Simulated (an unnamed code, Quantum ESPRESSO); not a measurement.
# Mo(100), 5 layers: capacitance across a vacuum gap, part 3 of 6

How does the Fermi level of Mo(100), 5 layers move as charge is added against a counter-electrode?

Quantum ESPRESSO 7.5; plane-wave DFT, PBE, GBRV ultrasoft pseudopotentials; geometry by the unnamed code with PAW datasets.

So far. Step 3 (Ground state: charge -0.0298 e): Inside the slab this potential holds the local part of the pseudopotentials, which can be repulsive at the nuclei; only its value in the vacuum has a meaning of its own. Step 3 (Ground state: charge -0.0298 e): Gauss's law asks for a slope of 180.95 q/A = -0.543 eV/Å in the gap; the run gives -0.538.

## (4) Self-consistent run: charge -0.0149 e

The charge is stepped; where the run before has converged, its density is the start.

Input file q1.in:

```
&control
  prefix = 'q1'
  outdir = './out'
  pseudo_dir = './pseudo'
  calculation = 'scf'
  tprnfor = .true.
/
&system
  ibrav = 0
  nat = 5
  ntyp = 1
  ecutwfc = 40
  ecutrho = 200
  occupations = 'smearing'
  smearing = 'mv'
  degauss = 0.02
  assume_isolated = 'esm'
  esm_bc = 'bc3'
  tot_charge = -0.0149
/
&electrons
  conv_thr = 1e-08
  mixing_beta = 0.4
  electron_maxstep = 120
  mixing_mode = 'local-TF'
  startingpot = 'file'
/
ATOMIC_SPECIES
  Mo  95.9500  mo_pbe_v1.uspp.F.UPF
CELL_PARAMETERS angstrom
  3.15000000000000 0.00000000000000 0.00000000000000
  0.00000000000000 3.15000000000000 0.00000000000000
  0.00000000000000 0.00000000000000 21.30000000000000
ATOMIC_POSITIONS crystal
  Mo  0.000000000000 0.000000000000 -0.074570677189
  Mo  0.500000000000 0.500000000000 -0.000627015289
  Mo  0.000000000000 0.000000000000 0.073316646711
  Mo  0.500000000000 0.500000000000 0.150047345397
  Mo  0.000000000000 0.000000000000 0.215415747611
K_POINTS automatic
  8 8 1 0 0 0
```

Launch:

```bash
$ cp -r out/q0.save out/q1.save
$ OMP_NUM_THREADS=1 mpirun -n 4 pw.x -nk 4 -in q1.in > q1.out
```

The log of the run:

```text
[banner, memory and clock lines left out]
Program PWSCF v.7.5 starts
[...]
Message from routine setup:
[...]
number of electrons       =        70.01
     number of Kohn-Sham states=           42
     kinetic-energy cutoff     =      40.0000  Ry
     charge density cutoff     =     200.0000  Ry
[...]
number of k points=    15  Marzari-Vanderbilt smearing, width (Ry)=  0.0200
[...]
Dense  grid:    68053 G-vectors     FFT dimensions: (  27,  27, 192)
[...]
The initial density is read from file :
[...]
negative rho (up, down):  3.767E-03 0.000E+00
     Starting wfcs are   65 randomized atomic wfcs
[...]
negative rho (up, down):  4.466E-03 0.000E+00
[...]
estimated scf accuracy    <       2.63287476 Ry
[...]
negative rho (up, down):  3.914E-03 0.000E+00
[...]
estimated scf accuracy    <       0.09404738 Ry
[...]
negative rho (up, down):  3.240E-03 0.000E+00
[...]
estimated scf accuracy    <       0.01100544 Ry
[...]
negative rho (up, down):  3.024E-03 0.000E+00
[...]
estimated scf accuracy    <       0.05074669 Ry
[...]
negative rho (up, down):  2.237E-03 0.000E+00
[...]
estimated scf accuracy    <       0.01020898 Ry
[...]
negative rho (up, down):  2.452E-03 0.000E+00
[...]
estimated scf accuracy    <       0.00625713 Ry
[...]
negative rho (up, down):  2.077E-03 0.000E+00
[...]
estimated scf accuracy    <       0.02004760 Ry
[...]
negative rho (up, down):  2.004E-03 0.000E+00
[...]
estimated scf accuracy    <       0.00493486 Ry
[...]
negative rho (up, down):  2.263E-03 0.000E+00
[...]
estimated scf accuracy    <       0.00323454 Ry
[...]
negative rho (up, down):  2.379E-03 0.000E+00
[...]
estimated scf accuracy    <       0.00027505 Ry
[...]
negative rho (up, down):  2.417E-03 0.000E+00
[...]
estimated scf accuracy    <       0.00063439 Ry
[...]
negative rho (up, down):  3.121E-03 0.000E+00
[...]
estimated scf accuracy    <       0.00047255 Ry
[...]
negative rho (up, down):  3.124E-03 0.000E+00
[...]
estimated scf accuracy    <       0.00299192 Ry
[...]
negative rho (up, down):  3.471E-03 0.000E+00
[...]
estimated scf accuracy    <       0.00134426 Ry
[...]
negative rho (up, down):  3.519E-03 0.000E+00
[...]
estimated scf accuracy    <       0.00020399 Ry
[...]
negative rho (up, down):  3.516E-03 0.000E+00
[...]
estimated scf accuracy    <       0.00012565 Ry
[...]
negative rho (up, down):  3.393E-03 0.000E+00
[...]
estimated scf accuracy    <       0.00011951 Ry
[...]
negative rho (up, down):  3.397E-03 0.000E+00
[...]
estimated scf accuracy    <       0.00012028 Ry
[...]
negative rho (up, down):  3.227E-03 0.000E+00
[...]
estimated scf accuracy    <       0.00010338 Ry
[...]
negative rho (up, down):  3.657E-03 0.000E+00
[...]
estimated scf accuracy    <       0.00212231 Ry
[...]
negative rho (up, down):  3.709E-03 0.000E+00
[...]
estimated scf accuracy    <       0.00058289 Ry
[...]
negative rho (up, down):  3.855E-03 0.000E+00
[...]
estimated scf accuracy    <       0.00043763 Ry
[...]
negative rho (up, down):  3.861E-03 0.000E+00
[...]
estimated scf accuracy    <       0.00028758 Ry
[...]
negative rho (up, down):  3.956E-03 0.000E+00
[...]
estimated scf accuracy    <       0.00002821 Ry
[...]
negative rho (up, down):  3.938E-03 0.000E+00
[...]
estimated scf accuracy    <       0.00000206 Ry
[...]
negative rho (up, down):  3.952E-03 0.000E+00
[...]
estimated scf accuracy    <       0.00000103 Ry
[...]
negative rho (up, down):  3.986E-03 0.000E+00
[...]
estimated scf accuracy    <       0.00000087 Ry
[...]
negative rho (up, down):  4.012E-03 0.000E+00
[...]
estimated scf accuracy    <       0.00000088 Ry
[...]
negative rho (up, down):  4.037E-03 0.000E+00
[...]
estimated scf accuracy    <       0.00000134 Ry
[...]
negative rho (up, down):  4.031E-03 0.000E+00
[...]
estimated scf accuracy    <       0.00000058 Ry
[...]
negative rho (up, down):  4.035E-03 0.000E+00
[...]
estimated scf accuracy    <       0.00000012 Ry
[...]
negative rho (up, down):  4.038E-03 0.000E+00
[...]
estimated scf accuracy    <       0.00000015 Ry
[...]
negative rho (up, down):  4.032E-03 0.000E+00
[...]
estimated scf accuracy    <       0.00000015 Ry
[...]
negative rho (up, down):  4.031E-03 0.000E+00
[...]
estimated scf accuracy    <       0.00000022 Ry
[...]
negative rho (up, down):  4.032E-03 0.000E+00
[...]
estimated scf accuracy    <       0.00000021 Ry
[...]
negative rho (up, down):  4.032E-03 0.000E+00
[...]
estimated scf accuracy    <       0.00000020 Ry
[...]
negative rho (up, down):  4.029E-03 0.000E+00
[...]
estimated scf accuracy    <       0.00000021 Ry
[...]
negative rho (up, down):  4.029E-03 0.000E+00
[...]
estimated scf accuracy    <       0.00000006 Ry
[...]
negative rho (up, down):  4.029E-03 0.000E+00
[...]
estimated scf accuracy    <       0.00000003 Ry
[...]
negative rho (up, down):  4.035E-03 0.000E+00
[...]
the Fermi energy is    -2.8874 ev
!    total energy              =    -696.39147165 Ry
     estimated scf accuracy    <          4.3E-09 Ry
     smearing contrib. (-TS)   =      -0.00164191 Ry
     internal energy E=F+TS    =    -696.38982974 Ry
[...]
one-electron contribution =  -51401.19657504 Ry
     hartree contribution      =   25682.46602240 Ry
     xc contribution           =     -96.46455634 Ry
     ewald contribution        =   25118.80527925 Ry
     convergence has been achieved in  40 iterations
     negative rho (up, down):  4.035E-03 0.000E+00
[...]
Total force =     0.057547     Total SCF correction =     0.000382
[...]
```

Numbers from this step:

| Quantity | Value |
| --- | --- |
| Fermi energy | -2.887 eV |
| vacuum line at the lower end of the cell, over the Fermi level | 3.981 eV |
| slope of the potential above | -0.2688 eV/Å |
| vacuum line at the upper end of the cell, over the Fermi level | 2.889 eV |

The electrode's potential over the Fermi level goes from 1.913 to 2.889 eV, the far face's from 3.983 to 3.981 eV.

## (5) Ground state

q2.in is the input of step 4 with these lines changed:

```diff
@@ -1,3 +1,3 @@
 &control
-  prefix = 'q1'
+  prefix = 'q2'
   outdir = './out'
@@ -18,3 +18,3 @@
   esm_bc = 'bc3'
-  tot_charge = -0.0149
+  tot_charge = 0.0
 /
```

Launch:

```bash
$ cp -r out/q1.save out/q2.save
$ OMP_NUM_THREADS=1 mpirun -n 4 pw.x -nk 4 -in q2.in > q2.out
```

The log of the run:

```text
[banner, memory and clock lines left out]
Program PWSCF v.7.5 starts
[...]
Message from routine setup:
[...]
number of electrons       =        70.00
     number of Kohn-Sham states=           42
     kinetic-energy cutoff     =      40.0000  Ry
     charge density cutoff     =     200.0000  Ry
[...]
number of k points=    15  Marzari-Vanderbilt smearing, width (Ry)=  0.0200
[...]
Dense  grid:    68053 G-vectors     FFT dimensions: (  27,  27, 192)
[...]
The initial density is read from file :
[...]
negative rho (up, down):  4.034E-03 0.000E+00
     Starting wfcs are   65 randomized atomic wfcs
[...]
negative rho (up, down):  4.634E-03 0.000E+00
[...]
estimated scf accuracy    <       2.59334706 Ry
[...]
negative rho (up, down):  4.102E-03 0.000E+00
[...]
estimated scf accuracy    <       0.08259324 Ry
[...]
negative rho (up, down):  3.454E-03 0.000E+00
[...]
estimated scf accuracy    <       0.00956435 Ry
[...]
negative rho (up, down):  3.333E-03 0.000E+00
[...]
estimated scf accuracy    <       0.05129269 Ry
[...]
negative rho (up, down):  2.450E-03 0.000E+00
[...]
estimated scf accuracy    <       0.01868489 Ry
[...]
negative rho (up, down):  2.745E-03 0.000E+00
[...]
estimated scf accuracy    <       0.01643901 Ry
[...]
negative rho (up, down):  2.522E-03 0.000E+00
[...]
estimated scf accuracy    <       0.01362671 Ry
[...]
negative rho (up, down):  2.493E-03 0.000E+00
[...]
estimated scf accuracy    <       0.01136745 Ry
[...]
negative rho (up, down):  2.465E-03 0.000E+00
[...]
estimated scf accuracy    <       0.01127978 Ry
[...]
negative rho (up, down):  2.305E-03 0.000E+00
[...]
estimated scf accuracy    <       0.00864711 Ry
[...]
negative rho (up, down):  2.435E-03 0.000E+00
[...]
estimated scf accuracy    <       0.00047746 Ry
[...]
negative rho (up, down):  2.593E-03 0.000E+00
[...]
estimated scf accuracy    <       0.00071870 Ry
[...]
negative rho (up, down):  2.924E-03 0.000E+00
[...]
estimated scf accuracy    <       0.00016838 Ry
[...]
negative rho (up, down):  3.070E-03 0.000E+00
[...]
estimated scf accuracy    <       0.00076356 Ry
[...]
negative rho (up, down):  3.555E-03 0.000E+00
[...]
estimated scf accuracy    <       0.00032388 Ry
[...]
negative rho (up, down):  3.260E-03 0.000E+00
[...]
estimated scf accuracy    <       0.00069668 Ry
[...]
negative rho (up, down):  3.811E-03 0.000E+00
[...]
estimated scf accuracy    <       0.00071229 Ry
[...]
negative rho (up, down):  3.845E-03 0.000E+00
[...]
estimated scf accuracy    <       0.00014191 Ry
[...]
negative rho (up, down):  3.988E-03 0.000E+00
[...]
estimated scf accuracy    <       0.00004063 Ry
[...]
negative rho (up, down):  4.028E-03 0.000E+00
[...]
estimated scf accuracy    <       0.00003208 Ry
[...]
negative rho (up, down):  4.078E-03 0.000E+00
[...]
estimated scf accuracy    <       0.00001010 Ry
[...]
negative rho (up, down):  4.126E-03 0.000E+00
[...]
estimated scf accuracy    <       0.00000432 Ry
[...]
negative rho (up, down):  4.172E-03 0.000E+00
[...]
estimated scf accuracy    <       0.00000153 Ry
[...]
negative rho (up, down):  4.172E-03 0.000E+00
[...]
estimated scf accuracy    <       0.00000060 Ry
[...]
negative rho (up, down):  4.224E-03 0.000E+00
[...]
estimated scf accuracy    <       0.00000009 Ry
[...]
negative rho (up, down):  4.220E-03 0.000E+00
[...]
estimated scf accuracy    <       0.00000134 Ry
[...]
negative rho (up, down):  4.233E-03 0.000E+00
[...]
estimated scf accuracy    <       0.00000004 Ry
[...]
negative rho (up, down):  4.240E-03 0.000E+00
[...]
estimated scf accuracy    <       0.00000010 Ry
[...]
negative rho (up, down):  4.242E-03 0.000E+00
[...]
estimated scf accuracy    <       0.00000002 Ry
[...]
negative rho (up, down):  4.241E-03 0.000E+00
[...]
the Fermi energy is    -3.9131 ev
!    total energy              =    -696.38716927 Ry
     estimated scf accuracy    <          7.0E-10 Ry
     smearing contrib. (-TS)   =      -0.00166608 Ry
     internal energy E=F+TS    =    -696.38550319 Ry
[...]
one-electron contribution =  -51395.90691260 Ry
     hartree contribution      =   25677.17727046 Ry
     xc contribution           =     -96.46114029 Ry
     ewald contribution        =   25118.80527925 Ry
     convergence has been achieved in  30 iterations
     negative rho (up, down):  4.241E-03 0.000E+00
[...]
Total force =     0.057502     Total SCF correction =     0.000175
[...]
```

Numbers from this step:

- Fermi energy: -3.913 eV
- vacuum line at the lower end of the cell, over the Fermi level: 3.978 eV
- slope of the potential above: 7.15e-4 eV/Å
- vacuum line at the upper end of the cell, over the Fermi level: 3.913 eV

The run needed 30 iterations to bring the estimated error under 1e-08 Ry.

The electrode's potential over the Fermi level goes from 2.889 to 3.913 eV, the far face's from 3.981 to 3.978 eV.

## (6) Self-consistent run: charge 0.0149 e

q3.in is the input of step 5 with these lines changed:

```diff
@@ -1,3 +1,3 @@
 &control
-  prefix = 'q2'
+  prefix = 'q3'
   outdir = './out'
@@ -18,3 +18,3 @@
   esm_bc = 'bc3'
-  tot_charge = 0.0
+  tot_charge = 0.0149
 /
```

Launch:

```bash
$ cp -r out/q2.save out/q3.save
$ OMP_NUM_THREADS=1 mpirun -n 4 pw.x -nk 4 -in q3.in > q3.out
```

The log of the run:

```text
[banner, memory and clock lines left out]
Program PWSCF v.7.5 starts
[...]
Message from routine setup:
[...]
number of electrons       =        69.99
     number of Kohn-Sham states=           42
     kinetic-energy cutoff     =      40.0000  Ry
     charge density cutoff     =     200.0000  Ry
[...]
number of k points=    15  Marzari-Vanderbilt smearing, width (Ry)=  0.0200
[...]
Dense  grid:    68053 G-vectors     FFT dimensions: (  27,  27, 192)
[...]
The initial density is read from file :
[...]
negative rho (up, down):  4.240E-03 0.000E+00
     Starting wfcs are   65 randomized atomic wfcs
[...]
negative rho (up, down):  4.762E-03 0.000E+00
[...]
estimated scf accuracy    <       2.57095025 Ry
[...]
negative rho (up, down):  4.241E-03 0.000E+00
[...]
estimated scf accuracy    <       0.07752883 Ry
[...]
negative rho (up, down):  3.618E-03 0.000E+00
[...]
estimated scf accuracy    <       0.00868321 Ry
[...]
negative rho (up, down):  3.528E-03 0.000E+00
[...]
estimated scf accuracy    <       0.04802636 Ry
[...]
negative rho (up, down):  2.637E-03 0.000E+00
[...]
estimated scf accuracy    <       0.02146683 Ry
[...]
negative rho (up, down):  2.911E-03 0.000E+00
[...]
estimated scf accuracy    <       0.02070379 Ry
[...]
negative rho (up, down):  2.682E-03 0.000E+00
[...]
estimated scf accuracy    <       0.02073906 Ry
[...]
negative rho (up, down):  2.497E-03 0.000E+00
[...]
estimated scf accuracy    <       0.01670426 Ry
[...]
negative rho (up, down):  2.486E-03 0.000E+00
[...]
estimated scf accuracy    <       0.01025764 Ry
[...]
negative rho (up, down):  2.610E-03 0.000E+00
[...]
estimated scf accuracy    <       0.00025845 Ry
[...]
negative rho (up, down):  2.690E-03 0.000E+00
[...]
estimated scf accuracy    <       0.00017255 Ry
[...]
negative rho (up, down):  3.226E-03 0.000E+00
[...]
estimated scf accuracy    <       0.00010075 Ry
[...]
negative rho (up, down):  3.347E-03 0.000E+00
[...]
estimated scf accuracy    <       0.00089189 Ry
[...]
negative rho (up, down):  3.590E-03 0.000E+00
[...]
estimated scf accuracy    <       0.00038610 Ry
[...]
negative rho (up, down):  3.909E-03 0.000E+00
[...]
estimated scf accuracy    <       0.00017338 Ry
[...]
negative rho (up, down):  4.106E-03 0.000E+00
[...]
estimated scf accuracy    <       0.00002950 Ry
[...]
negative rho (up, down):  4.086E-03 0.000E+00
[...]
estimated scf accuracy    <       0.00000743 Ry
[...]
negative rho (up, down):  4.128E-03 0.000E+00
[...]
estimated scf accuracy    <       0.00000540 Ry
[...]
negative rho (up, down):  4.192E-03 0.000E+00
[...]
estimated scf accuracy    <       0.00000329 Ry
[...]
negative rho (up, down):  4.226E-03 0.000E+00
[...]
estimated scf accuracy    <       0.00000600 Ry
[...]
negative rho (up, down):  4.271E-03 0.000E+00
[...]
estimated scf accuracy    <       0.00001046 Ry
[...]
negative rho (up, down):  4.343E-03 0.000E+00
[...]
estimated scf accuracy    <       0.00000858 Ry
[...]
negative rho (up, down):  4.384E-03 0.000E+00
[...]
estimated scf accuracy    <       0.00000277 Ry
[...]
negative rho (up, down):  4.397E-03 0.000E+00
[...]
estimated scf accuracy    <       0.00000110 Ry
[...]
negative rho (up, down):  4.406E-03 0.000E+00
[...]
estimated scf accuracy    <       0.00000004 Ry
[...]
negative rho (up, down):  4.401E-03 0.000E+00
[...]
estimated scf accuracy    <       0.00000009 Ry
[...]
negative rho (up, down):  4.403E-03 0.000E+00
[...]
estimated scf accuracy    <       0.00000004 Ry
[...]
negative rho (up, down):  4.403E-03 0.000E+00
[...]
estimated scf accuracy    <       0.00000003 Ry
[...]
negative rho (up, down):  4.412E-03 0.000E+00
[...]
estimated scf accuracy    <       0.00000004 Ry
[...]
negative rho (up, down):  4.408E-03 0.000E+00
[...]
estimated scf accuracy    <       0.00000022 Ry
[...]
negative rho (up, down):  4.410E-03 0.000E+00
[...]
the Fermi energy is    -4.9800 ev
!    total energy              =    -696.38202945 Ry
     estimated scf accuracy    <          7.6E-09 Ry
     smearing contrib. (-TS)   =      -0.00166265 Ry
     internal energy E=F+TS    =    -696.38036680 Ry
[...]
one-electron contribution =  -51390.41964580 Ry
     hartree contribution      =   25671.69134923 Ry
     xc contribution           =     -96.45734948 Ry
     ewald contribution        =   25118.80527925 Ry
     convergence has been achieved in  31 iterations
     negative rho (up, down):  4.410E-03 0.000E+00
[...]
Total force =     0.057452     Total SCF correction =     0.000572
[...]
```

This step gave:

| Item | Value |
| --- | --- |
| Fermi energy | -4.98 eV |
| vacuum line at the lower end of the cell, over the Fermi level | 3.981 eV |
| slope of the potential above | 0.2707 eV/Å |
| vacuum line at the upper end of the cell, over the Fermi level | 4.979 eV |

The electrode's potential over the Fermi level goes from 3.913 to 4.979 eV, the far face's from 3.978 to 3.981 eV.

(Part 3 of 6 ends here.)

[Logs are printed without paths, hosts, clocks, repeated set-up lines and the standing remarks that a program may print on its own settings, such as how far it seeks lower states.]

[Hosts, paths, dates, database ids (printed as entryN), source tags and the programs' standing remarks are cut or masked in the printed files.]

[Maps of the electrostatic potential energy from the unnamed code leave out the sawtooth potential of an applied field or a dipole correction, so their vacuum need not be flat; planar profiles and work functions include it.]
